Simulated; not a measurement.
# Bands, cutoff and cost in G0W0 for ZnCdTeSe (zincblende [001] superlattice)

How do accuracy and time trade against each other in G0W0 on ZnCdTeSe (zincblende [001] superlattice)?

Calculated with an electronic-structure code; G0W0 on LDA, plane waves, PAW.

### 1. The structure

The cell holds 16 atoms: 4 Cd, 4 Se, 4 Zn and 4 Te. Cell: a = 4.248 Å, b = 4.238 Å, c = 23.997 Å, α = 90.0°, β = 90.0°, γ = 90.0°. It derives from CdSe. Regions: CdSe, 8 atoms (4 Cd and 4 Se); ZnTe, 8 atoms (4 Zn and 4 Te). The structure's axis is c.

The structure was relaxed with LDA. The runs that relaxed it are not among those shown. Spin-orbit coupling is left out unless a step names it. The default PAW set here is soft_2. Its files were made with PBE.

### 2. 326 empty bands, screening to 48 eV

Now the one-shot GW correction: screening in the RPA, then the self-energy of the levels asked for.

Contents of input.yaml:

```yaml
crystal:
  lattice:
    - [4.2477516389, 0.0, 0.0]
    - [0.0, 4.2384241086, 0.0]
    - [0.0, 0.0, 23.9974504497]
  atoms:
    - { symbol: Cd, position: [0.0, 0.0, 0.0346465695] }
    - { symbol: Se, position: [0.5, 0.0, 0.097386858] }
    - { symbol: Cd, position: [0.5, 0.5, 0.1604098875] }
    - { symbol: Se, position: [0.0, 0.5, 0.2228865684] }
    - { symbol: Cd, position: [0.0, 0.0, 0.2857756091] }
    - { symbol: Se, position: [0.5, 0.0, 0.3482697111] }
    - { symbol: Cd, position: [0.5, 0.5, 0.4111120699] }
    - { symbol: Se, position: [0.0, 0.5, 0.4740668604] }
    - { symbol: Zn, position: [0.0, 0.0, 0.5266492238] }
    - { symbol: Te, position: [0.5, 0.0, 0.5885479153] }
    - { symbol: Zn, position: [0.5, 0.5, 0.6507445728] }
    - { symbol: Te, position: [0.0, 0.5, 0.7129711919] }
    - { symbol: Zn, position: [0.0, 0.0, 0.7754138374] }
    - { symbol: Te, position: [0.5, 0.0, 0.8376144462] }
    - { symbol: Zn, position: [0.5, 0.5, 0.9001038283] }
    - { symbol: Te, position: [0.0, 0.5, 0.9618497267] }
kpoints:
  mp_grid: { grid: [4, 4, 2] }
hamiltonian:
  xc: lda
scf:
  occupations: { method: fixed }
gw:
  n_empty_bands: 326
  ecut_chi: 48
  qp_bands: [v4, c4]
  qp_kpoints: band_edges
  screening: { model: contour_deformation }
```

Command:

```
$ dft run input.yaml --threads 3 --pin off --max-ram 92160MiB --backend cuda --events-out ev --progress --plain --runs-dir out --devices 1 --max-vram 13GiB
```

Numbers of over 12 decimals in the logs are rounded to 6 here.

Log:

```text
GPUs: using 1 of 1 available (devices: 1).
Engine: dft, x86_64-unknown-linux-gnu
Pseudopotentials: kind: paw
Pseudopotential: Cd, paw, valence charge 20, recommended cutoff 420 eV (normal), Cd.paw
Pseudopotential: Se, paw, valence charge 16, recommended cutoff 420 eV (normal), Se.paw
Pseudopotential: Zn, paw, valence charge 12, recommended cutoff 420 eV (normal), Zn.paw
Pseudopotential: Te, paw, valence charge 16, recommended cutoff 420 eV (normal), Te.paw
Functional definition: SPW92
  exchange = slater_x
  correlation = pw_c
device memory: the entry about to start is reckoned to put 6.2 GiB on a device that reports 29.7 GiB free (of which the cap on the GPU budget leaves the run 13.0 GiB)
GPU FFT provider: cuFFT
GPU libraries: cuBLAS 13.8.2, cuFFT 12.4.0, cuSOLVER 12.3.4
Crystal: 16 atoms, lattice volume = 432.045 Å³
Basis set: ecut = 420 eV, 8401 PW (Γ)
Bands: 154, of which v1, the nominal top of the filled ones, is band 128 counted from 1 (127 counted from 0)
Symmetry: 4 space group operations
Space group: Pmm2 (ITA 25), of the structure as read, at distance tolerance 7.6e-5 Å
k-points: 18 of 32
Non-local potential: Cd, projectors of the file, l = 0: 3, l = 1: 2, l = 2: 2, l = 3: 1
Non-local potential: Se, projectors of the file, l = 0: 2, l = 1: 2, l = 2: 3, l = 3: 1
Non-local potential: Zn, projectors of the file, l = 0: 2, l = 1: 2, l = 2: 3, l = 3: 1
Non-local potential: Te, projectors of the file, l = 0: 2, l = 1: 2, l = 2: 2, l = 3: 2
PAW form: soft (Blöchl's): semilocal exchange-correlation on the pseudo side does not see the compensation charge
PAW frozen core: Cd, regenerated for the run's functional, and the local potential with it (the file was generated under x = pbe(κ = 0.804, μ = 0.219515), c = pbe(β = 0.066725))
PAW frozen core: Se, regenerated for the run's functional, and the local potential with it (the file was generated under x = pbe(κ = 0.804, μ = 0.219515), c = pbe(β = 0.066725))
PAW frozen core: Zn, regenerated for the run's functional, and the local potential with it (the file was generated under x = pbe(κ = 0.804, μ = 0.219515), c = pbe(β = 0.066725))
PAW frozen core: Te, regenerated for the run's functional, and the local potential with it (the file was generated under x = pbe(κ = 0.804, μ = 0.219515), c = pbe(β = 0.066725))
PAW one-centre angular grid: Cd, 590 points (default); XC on 64 Gauss nodes
PAW one-centre angular grid: Se, 590 points (default); XC on 64 Gauss nodes
PAW one-centre angular grid: Zn, 590 points (default); XC on 64 Gauss nodes
PAW one-centre angular grid: Te, 590 points (default); XC on 64 Gauss nodes
Initial density: superposition of atomic densities (neutral atoms: chi_scale 0, normalization atom), corrected by the library's trained network
Initial wavefunctions: pseudopotential atomic-orbital guess
GPU buffer pool allocated for 145800 grid points (all kernels)
GPU transforms: local potential and band sums: pruned to the plane-wave sphere, on 30×30×162
Functional: x = slater, c = lda
SCF iter   1: F=—  HF=-94305.744215 eV  |F-HF|=—  |Δ(HF+E_count)|=         —  Δρ=6.06e-3  dr2=1.33e-1  ethr=1.77e-3  ⟨swp⟩=5.0  Hψ=8649  notcnv=0  defer=412
preconditioner: auto → Resta (q_TF=auto, 2.500 Å⁻¹)  ε∞=4.7  [insulator: Δε(μ)=0.540 eV  Ē_g=11.098 eV  n_scr=122 (ndim 8)  ℏωp=21.4 eV  f_vac=0.144  ε∞_Penn≈4.7]
SCF iter   2: F=—  HF=-94305.710025 eV  |F-HF|=—  |Δ(HF+E_count)|=   3.42e-2  Δρ=2.50e-3  dr2=1.86e-2  ethr=5.18e-5  ⟨swp⟩=2.0  Hψ=4407  notcnv=0  defer=431
SCF iter   3: F=—  HF=-94305.707050 eV  |F-HF|=—  |Δ(HF+E_count)|=   2.97e-3  Δρ=1.13e-3  dr2=3.55e-3  ethr=7.25e-6  ⟨swp⟩=2.0  Hψ=3401  notcnv=0  defer=432
SCF iter   4: F=—  HF=-94305.706919 eV  |F-HF|=—  |Δ(HF+E_count)|=   1.31e-4  Δρ=5.40e-4  dr2=9.44e-4  ethr=1.39e-6  ⟨swp⟩=2.0  Hψ=3396  notcnv=0  defer=432
SCF iter   5: F=—  HF=-94305.706509 eV  |F-HF|=—  |Δ(HF+E_count)|=   4.10e-4  Δρ=1.27e-4  dr2=8.57e-5  ethr=3.69e-7  ⟨swp⟩=2.0  Hψ=3478  notcnv=0  defer=407
SCF iter   6: F=—  HF=-94305.706531 eV  |F-HF|=—  |Δ(HF+E_count)|=   2.22e-5  Δρ=4.86e-5  dr2=1.33e-5  ethr=3.35e-8  ⟨swp⟩=2.0  Hψ=3192  notcnv=0  defer=343
SCF iter   7: F=—  HF=-94305.706538 eV  |F-HF|=—  |Δ(HF+E_count)|=   6.13e-6  Δρ=1.90e-5  dr2=1.79e-6  ethr=5.21e-9  ⟨swp⟩=2.0  Hψ=4451  notcnv=0  defer=343
SCF iter   8: F=—  HF=-94305.706537 eV  |F-HF|=—  |Δ(HF+E_count)|=   1.99e-7  Δρ=1.05e-5  dr2=3.38e-7  ethr=6.99e-10  ⟨swp⟩=2.0  Hψ=4449  notcnv=0  defer=343
SCF iter   9: F=-94305.706537 eV  HF=-94305.706537 eV  |F-HF|=6.53e-8  |Δ(HF+E_count)|=   4.53e-8  Δρ=4.44e-6  dr2=6.82e-8  ethr=3.91e-11  ⟨swp⟩=12.3  Hψ=13615  notcnv=0
SCF 1 converged in 9 iterations: F = -94305.706537 eV  dr2 = 6.82e-8
  greatest PAW one-centre occupation: 1.000 electrons in one spin orbital (limit 2), on the Cd atom at site 0 (counted from 0), in its partial waves of l = 0
device memory: the entry about to start is reckoned to put 7.0 GiB (of the 7.4 GiB reckoned in all, the device holds 0.4 GiB already) on a device that reports 28.8 GiB free (of which the cap on the GPU budget leaves the run 12.6 GiB)
NSCF: frozen V_eff on 18 k-points
[...]
k-point 2: bands = [... 124 lower, 7.0879, 7.1294, 7.1711, 7.4748, 9.4593, 9.6261, 10.3048, 10.3524, ... 22 higher]
  k-point 17: bands = [... 124 lower, 5.3686, 5.3791, 5.3840, 5.4495, 10.2260, 10.2338, 10.2957, 10.3569, ... 22 higher]
--- G₀W₀: contour deformation, 8 samples at zero and on the imaginary axis and 2 off it, 32 q-points, 326 empty bands' worth ---
  eigenvalues of the whole cell's RPA ε∞ on this k-mesh (on a slab, of 1 + 4πα/V) = 13.1761, 18.4322, 22.7128; static W/v taken at q = 0 is 0.013157
  gw.qp_kpoints: band_edges: 12 of 18 stored k-points solved, in 1 pass; an edge of the gap read off the rows below is read off those points alone
    valence top: of the k-points left out ik 9 came nearest to being solved in a further pass, in band 128 (counted from 1, as in the quasiparticle table): it holds the edge there only if its correction is more favourable than any solved in that band by at least 0.924 eV; those differ by 0.145 eV
    conduction bottom: of the k-points left out ik 10 came nearest to being solved in a further pass, in band 129 (counted from 1, as in the quasiparticle table): it holds the edge there only if its correction is more favourable than any solved in that band by at least 1.722 eV; those differ by 0.544 eV
  `?` marks the rows in doubt; gw_qp.tsv's column doubts and the gw_qp event give each row's grounds
    ik  band        ε_KS         Σx   Σc(E_QP)       V_xc       Z   E_QP_lin       E_QP  E_QP is
     0   125      7.2253   -18.6042     2.0391   -16.5434  0.7441     7.2036     7.2036  root
     0   126      7.5321   -19.1458     1.5693   -17.6730  0.7557     7.6281     7.6287  root
     0   127      7.6751   -19.4156     1.9395   -17.4811  0.7509     7.6801     7.6802  root
     0   128      7.7847   -19.0190     1.8772   -17.1793  0.7513     7.8220     7.8222  root
     0   129      8.2581   -10.5094    -2.7338   -14.2151  0.7747     9.1889     9.2300  root
     0   130      9.5966   -10.2276    -3.0772   -14.2463  0.7460    10.4216    10.5382  root ?
     0   131      9.7755   -10.0247    -3.2530   -14.2419  0.7420    10.6478    10.7399  root
     0   132      9.9603    -8.3183    -3.2821   -12.4771  0.7609    10.6292    10.8369  root ?
     1   125      7.3163   -19.5256     2.1580   -17.4037  0.7463     7.3523     7.3525  root
     1   126      7.3200   -19.2513     2.1065   -17.1549  0.7459     7.3301     7.3302  root
     1   127      7.6466   -19.2523     1.9191   -17.3248  0.7505     7.6382     7.6382  root
     1   128      7.7690   -18.9010     1.8654   -17.0690  0.7510     7.8024     7.8025  root
     1   129      8.6855   -12.0692    -2.0622   -15.0214  0.7661     9.3951     9.5755  root ?
     1   130      9.0751   -10.8390    -2.9915   -14.8548  0.7544    10.0560    10.0994  root
     1   131      9.9286    -7.5812    -3.5399   -11.6626  0.7640    10.5099    10.4701  root ?
     1   132      9.9536    -8.0640    -3.5430   -12.1943  0.7621    10.5866    10.5409  root ?
     2   125      7.0879   -18.8025     1.9646   -16.8431  0.7482     7.0932     7.0932  root
     2   126      7.1294   -18.7741     2.1068   -16.6443  0.7441     7.1063     7.1063  root
     2   127      7.1711   -18.3835     1.8515   -16.5377  0.7494     7.1768     7.1768  root
     2   128      7.4748   -19.0367     1.9796   -17.0462  0.7487     7.4639     7.4639  root
     2   129      9.4593    -9.4571    -3.2608   -13.6749  0.7663    10.3696    10.4162  root
     2   130      9.6261    -9.1463    -3.4096   -13.5252  0.7659    10.5679    10.5954  root
     2   131     10.3048    -9.6951    -3.6447   -14.3569  0.7555    11.3393    11.3219  root ?
     2   132     10.3524    -8.9814    -3.5263   -13.4476  0.7551    11.2112    11.2923  root ?
     3   125      6.9559   -18.3579     1.8934   -16.4516  0.7459     6.9430     6.9430  root
     3   126      7.0881   -17.9529     1.7775   -16.1691  0.7478     7.0818     7.0818  root
     3   127      7.1912   -19.1865     2.1629   -17.0322  0.7449     7.1998     7.1998  root
     3   128      7.4651   -18.9659     1.9693   -16.9802  0.7486     7.4487     7.4487  root
     3   129      9.4905    -9.6821    -3.2164   -13.8525  0.7650    10.3963    10.4445  root
     3   130      9.7540    -9.3620    -3.3935   -13.7115  0.7635    10.6785    10.7100  root
     3   131     10.0258    -9.2637    -3.5042   -13.7892  0.7601    11.0012    11.0471  root
     3   132     10.2804    -9.6063    -3.6422   -14.2734  0.7563    11.3186    11.3053  root ?
[...]
5   129      9.6518    -9.2044    -3.4067   -13.5636  0.7656    10.5625    10.6043  root ?
     5   130      9.7099    -9.2453    -3.4411   -13.6397  0.7639    10.6324    10.6631  root ?
[...]
6   132     10.2965    -9.5848    -3.5961   -14.1733  0.7550    11.2880    11.2890  root ?
[...]
7   129      9.4893    -9.6059    -3.2304   -13.7893  0.7637    10.3946    10.4422  root ?
[...]
13   129      9.5027    -9.1257    -3.4219   -13.4990  0.7617    10.4147    10.4541  root ?
    13   130      9.6963    -9.0255    -3.4016   -13.3750  0.7657    10.5960    10.6442  root ?
[...]
16   129     10.0677    -6.8285    -3.4688   -10.7293  0.7733    10.5393    10.4996  root
    16   130     10.0740    -6.8392    -3.4666   -10.7351  0.7731    10.5415    10.5033  root
    16   131     10.2561    -8.7867    -3.2704   -12.9479  0.7629    10.9704    11.1468  root ?
    16   132     10.3098    -8.6816    -3.2854   -12.8574  0.7627    11.0226    11.2001  root ?
    17   125      5.3686   -16.3220     2.3682   -13.8396  0.7227     5.2535     5.2545  root
    17   126      5.3791   -16.6594     2.4260   -14.1112  0.7226     5.2558     5.2569  root
    17   127      5.3840   -16.6517     2.4178   -14.1104  0.7240     5.2594     5.2605  root
    17   128      5.4495   -16.1044     2.2688   -13.7374  0.7258     5.3507     5.3513  root
    17   129     10.2260    -7.0048    -3.4903   -10.9228  0.7688    10.6918    10.6536  root
    17   130     10.2338    -7.0435    -3.4836   -10.9465  0.7682    10.6876    10.6532  root
    17   131     10.2957    -8.8227    -3.2807   -12.9934  0.7614    11.0117    11.1856  root ?
    17   132     10.3569    -8.7073    -3.2951   -12.8910  0.7608    11.0692    11.2455  root ?
[key lines of the parts left out:]
SCF converged after 9 iterations
Free energy (F): -94305.706537 eV
Fermi energy:    7.784656 eV
```

It took 3.2 min on 1 × NVIDIA H100 80GB HBM3 (shared by 6 runs) with 3 threads of AMD EPYC 7R13 (Zen 3), shared host; peak memory 3 GiB; 4.3 min of CPU time.

Numbers from this step:

| Quantity | Value |
| --- | --- |
| bands summed | 454 |
| RPA ε∞ on this mesh (eigenvalues) | 13.18, 18.43, 22.71 |
| plane waves in the screening matrix | 343 |
| q-points in the mesh | 32 |
| G0W0 gap on the mesh | 1.408 eV |
| k of the valence top | 0, 0, 0 |
| k of the conduction bottom | 0, 0, 0 |
| starting gap on the mesh | 0.4735 eV |
| Z at the valence top | 0.7513 |
| Z at the conduction bottom | 0.7747 |
| least direct G0W0 gap on the computed points | 1.408 eV |

The gap on the mesh goes from 0.47 eV to 1.41 eV, a correction of +0.93 eV. Between the two edge states, bare exchange in place of the xc potential would open the gap by 5.55 eV, and correlation takes back 4.61 eV.

### 3. 1289 empty bands, screening to 120 eV

Bands and screening cutoff are moved together, since each hides the error of the other.

input.yaml: that of step 2 with these lines changed.

```diff
@@ -29,4 +29,4 @@
 gw:
-  n_empty_bands: 326
-  ecut_chi: 48
+  n_empty_bands: 1289
+  ecut_chi: 120.0
   qp_bands: [v4, c4]
```

Log:

```text
GPUs: using 1 of 1 available (devices: 1).
[...]
GPU FFT provider: cuFFT
GPU libraries: cuBLAS 13.8.2, cuFFT 12.4.0, cuSOLVER 12.3.4
Crystal: 16 atoms, lattice volume = 432.045 Å³
Basis set: ecut = 420 eV, 8401 PW (Γ)
Bands: 154, of which v1, the nominal top of the filled ones, is band 128 counted from 1 (127 counted from 0)
[... 1 set-up line as in the run before ...]
[...]
k-points: 18 of 32
[...]
GPU buffer pool allocated for 145800 grid points (all kernels)
[...]
SCF iter   1: F=—  HF=-94305.744215 eV  |F-HF|=—  |Δ(HF+E_count)|=         —  Δρ=6.06e-3  dr2=1.33e-1  ethr=1.77e-3  ⟨swp⟩=5.0  Hψ=8649  notcnv=0  defer=412
[...]
SCF iter   9: F=-94305.706537 eV  HF=-94305.706537 eV  |F-HF|=6.53e-8  |Δ(HF+E_count)|=   4.53e-8  Δρ=4.44e-6  dr2=6.82e-8  ethr=3.91e-11  ⟨swp⟩=12.3  Hψ=13615  notcnv=0
SCF 1 converged in 9 iterations: F = -94305.706537 eV  dr2 = 6.82e-8
[...]
NSCF: frozen V_eff on 18 k-points
[...]
G₀W₀ screening: q 1/18
[... further progress lines ...]
SCF converged after 9 iterations
Free energy (F): -94305.706537 eV
[...]
Internal energy: -94305.706537 eV  (E = F + TS)
E sigma→0 (E₀):  -94305.706537 eV
Fermi energy:    7.784656 eV
[...]
--- Band table (eV; the first three rows and the last of 18) ---
  k-point 0: bands = [... 124 lower, 7.2253, 7.5321, 7.6751, 7.7847, 8.2581, 9.5966, 9.7755, 9.9603, ... 22 higher]
  k-point 1: bands = [... 124 lower, 7.3163, 7.3200, 7.6466, 7.7690, 8.6855, 9.0751, 9.9286, 9.9536, ... 22 higher]
[...]
0   130      9.5966   -10.2276    -3.6396   -14.2463  0.7438    10.0041     9.9758  root
     0   131      9.7755   -10.0247    -3.7924   -14.2419  0.7403    10.2222    10.2003  root
     0   132      9.9603    -8.3183    -3.8140   -12.4771  0.7595    10.3204    10.3051  root
[...]
1   130      9.0751   -10.8390    -3.5779   -14.8548  0.7522     9.5746     9.5130  root ?
[...]
2   129      9.4593    -9.4571    -3.7770   -13.6749  0.7637     9.9459     9.9000  root ?
     2   130      9.6261    -9.1463    -3.9244   -13.5252  0.7638    10.1409    10.0806  root ?
     2   131     10.3048    -9.6951    -4.1391   -14.3569  0.7534    10.8605    10.8275  root ?
[...]
3   131     10.0258    -9.2637    -4.0263   -13.7892  0.7581    10.5588    10.5250  root ?
     3   132     10.2804    -9.6063    -4.1383   -14.2734  0.7544    10.8407    10.8093  root ?
[...]
4   129      9.4905    -8.9481    -3.9267   -13.3297  0.7672    10.0062     9.9454  root ?
     4   130      9.5145    -8.9419    -3.9475   -13.3471  0.7671    10.0371     9.9721  root ?
[...]
16   125      5.4019   -16.6103     2.0862   -14.0839  0.7205     4.9157     4.9616  root ?
    16   126      5.4151   -16.7084     2.1022   -14.1613  0.7218     4.9208     4.9703  root ?
[...]
17   125      5.3686   -16.3220     2.0436   -13.8396  0.7201     4.8848     4.9299  root ?
[...]
17   127      5.3840   -16.6517     2.0963   -14.1104  0.7213     4.8892     4.9390  root ?
[...]
17   129     10.2260    -7.0048    -3.6748   -10.9228  0.7680    10.4748    10.4692  root
    17   130     10.2338    -7.0435    -3.6675   -10.9465  0.7674    10.4745    10.4693  root
    17   131     10.2957    -8.8227    -3.8077   -12.9934  0.7594    10.6771    10.6587  root
    17   132     10.3569    -8.7073    -3.8222   -12.8910  0.7590    10.7366    10.7185  root
```

Run time: 7.5 min. Hardware: 1 × NVIDIA H100 80GB HBM3 (shared by 6 runs) with 3 threads; peak memory 11 GiB; 12 min of CPU time.

This step gave:

- bands summed: 1417
- RPA ε∞ on this mesh (eigenvalues): 13.14, 18.40, 22.67
- plane waves in the screening matrix: 1303
- q-points in the mesh: 32
- G0W0 gap on the mesh: 1.284 eV
- k of the valence top: 0, 0, 0
- k of the conduction bottom: 0, 0, 0
- starting gap on the mesh: 0.4735 eV
- Z at the valence top: 0.7464
- Z at the conduction bottom: 0.7725
- least direct G0W0 gap on the computed points: 1.284 eV

Against the run with 4×4×2 mesh, 326 empty bands, screening to 48 eV, the gap moves by −0.12 eV.

### 4. The runs together

Times are wall times on 1 × NVIDIA H100 80GB HBM3 (shared by 6 runs) with 3 threads of AMD EPYC 7R13 (Zen 3), shared host, good to a factor of about two.

```
 mesh        files            frequency  bands summed  cutoff (eV)  start (eV)  G0W0 (eV)     time  host memory (GiB)
4×4×2  default PAW  contour deformation           454           48       0.473      1.408  3.2 min                3.0
4×4×2  default PAW  contour deformation          1417          120       0.473      1.284  7.5 min                 11
```

The parts of the quasiparticle energy at the two band edges (eV; QP = start + Σx + Σc − Vxc):

```
       run               edge  start      Σx     Σc     Vxc     Z    QP
 454 bands        valence top   7.78  -19.02   1.88  -17.18  0.75  7.82
 454 bands  conduction bottom   8.26  -10.51  -2.73  -14.22  0.77  9.23
1417 bands        valence top   7.78  -19.02   1.47  -17.18  0.75  7.41
1417 bands  conduction bottom   8.26  -10.51  -3.27  -14.22  0.77  8.70
```

### 5. Summary of results

- 454 bands, 48 eV: 1.408 eV
- 1417 bands, 120 eV: 1.284 eV
- estimated limit in bands and cutoff: 1.23 eV
- mesh and start: 4×4×2, LDA

**Reading.** A line in one over the bands through the two rungs gives 1.23 eV, −0.06 eV from the top rung; with two points alone it is an unchecked estimate. The rungs stand 0.18 eV (454 bands) and 0.06 eV (1417 bands) from it. From 454 to 1417 bands the gap moves by −0.12 eV while the time grows 2.4-fold. Σc changes by −0.41 eV at the valence top and −0.53 eV at the conduction bottom, so the levels themselves move more than the gap between them. The 4×4×2 mesh is coarse for this cell (its supercell is 17 Å along the shortest edge). The RPA ε∞ on it, from the LDA start, is 13.14, 18.40 and 22.67; such meshes misread the long-range screening, most where the gap is narrow. The many-body steps are scalar-relativistic: spin-orbit coupling is not in them.

[Paths, hosts, dates, memory and timing lines, banners, echoed tables and standing remarks are left out of the program output.]

[Logs are printed without paths, hosts, clocks, repeated set-up lines and the standing remarks that a program may print on its own settings, such as how far it seeks lower states.]

[Runs of the session that timed out or met a known fault of the program may be left out.]

[Cells called generated may have been cut or substituted from an entry of the Crystallography Open Database or the Materials Project.]

[Hosts, paths, dates, database ids (printed as entryN), source tags and the programs' standing remarks are cut or masked in the printed files.]
